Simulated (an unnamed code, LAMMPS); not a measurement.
## Finding the fault: glassy 67P2O5-33MgO (mol %) (80 atoms)

Program: the unnamed code. The cell: 20 P, 5 Mg and 55 O.

input.yaml reads:

```yaml
crystal:
  lattice:
    - [10.3354, 0.0, 0.0]
    - [0.0, 10.3354, 0.0]
    - [0.0, 0.0, 10.3354]
  atoms:
    - { symbol: P, position: [0.74976, 0.34122, 0.49433] }
    - { symbol: P, position: [0.91795, 0.63349, 0.91721] }
    - { symbol: P, position: [0.71887, 0.22785, 0.77342] }
    - { symbol: P, position: [0.50043, 0.47973, 0.15892] }
    - { symbol: P, position: [0.14029, 0.3281, 0.39341] }
    - { symbol: P, position: [0.74086, 0.79466, 0.7488] }
    - { symbol: P, position: [0.1786, 0.68371, 0.2263] }
    - { symbol: P, position: [0.44081, 0.69633, 0.38589] }
    - { symbol: P, position: [0.939, 0.02227, 0.75881] }
    - { symbol: P, position: [0.51636, 0.99316, 0.77491] }
    - { symbol: P, position: [0.08485, 0.06562, 0.50496] }
    - { symbol: P, position: [0.1333, 0.18986, 0.12511] }
    - { symbol: P, position: [0.72795, 0.82149, 0.38991] }
    - { symbol: P, position: [0.65536, 0.96586, 0.14777] }
    - { symbol: P, position: [0.79904, 0.46616, 0.14027] }
    - { symbol: P, position: [0.1204, 0.39338, 0.90116] }
    - { symbol: P, position: [0.37795, 0.98572, 0.49183] }
    - { symbol: P, position: [0.93362, 0.58863, 0.39324] }
    [... 56 atom lines left out ...]
    - { symbol: O, position: [0.44714, 0.99462, 0.63137] }
    - { symbol: O, position: [0.00999, 0.10658, 0.14486] }
    - { symbol: O, position: [0.11637, 0.80853, 0.62867] }
    - { symbol: O, position: [0.72838, 0.93062, 0.48317] }
    - { symbol: O, position: [0.25679, 0.45922, 0.90224] }
    - { symbol: O, position: [0.98259, 0.73914, 0.99704] }
kpoints:
  mp_grid: { grid: [1, 1, 1] }
hamiltonian:
  xc: pbe
scf:
  occupations: { method: fermi_dirac, width: 0.05 }
  max_iter: 100
output:
  forces: true
ENCUT: 0.3
```

Launch:

```sh
$ dft run input.yaml --threads 4 --pin off --max-ram 8192MiB --backend cpu --events-out ev --progress --plain --runs-dir out
```

What it wrote:

```text
Error: YAML parse error: error: line 96 column 1: unknown field `ENCUT`, expected one of crystal, accuracy, basis, kpoints, hamiltonian, magnetization, projection, total_charge, correlation, batch, efield, external_charges, scf, relax, neb, saddle, [...]
  --> <input>:96:1
   |
94 | output:
95 |   forces: true
96 | ENCUT: 0.3
   | ^ unknown field `ENCUT`, expected one of crystal, accuracy, basis, kpoints, hamiltonian, magnetization, projection, total_charge, correlation, batch, efield, external_charges, scf, relax, neb, saddle, md, ramp, phonons, dielectric, real_time, elastic, magnetic_configurations, gw, evaluate, workflow, output, checkpoint, execution
```

Elapsed: 0.02 s, on 4 threads of Arm Neoverse V2, shared host; peak memory 0.021 GiB.

**Question.** What is wrong with this input, and how is it mended?

A keyword of another program: ENCUT = 0.3.

The fix is to take the foreign keyword out.

The program refused it before any cycle.

[Logs are printed without paths, hosts, clocks, repeated set-up lines and the standing remarks that a program may print on its own settings, such as how far it seeks lower states.]

[Hosts, paths, dates, database ids (printed as entryN), source tags and the programs' standing remarks are cut or masked in the printed files.]
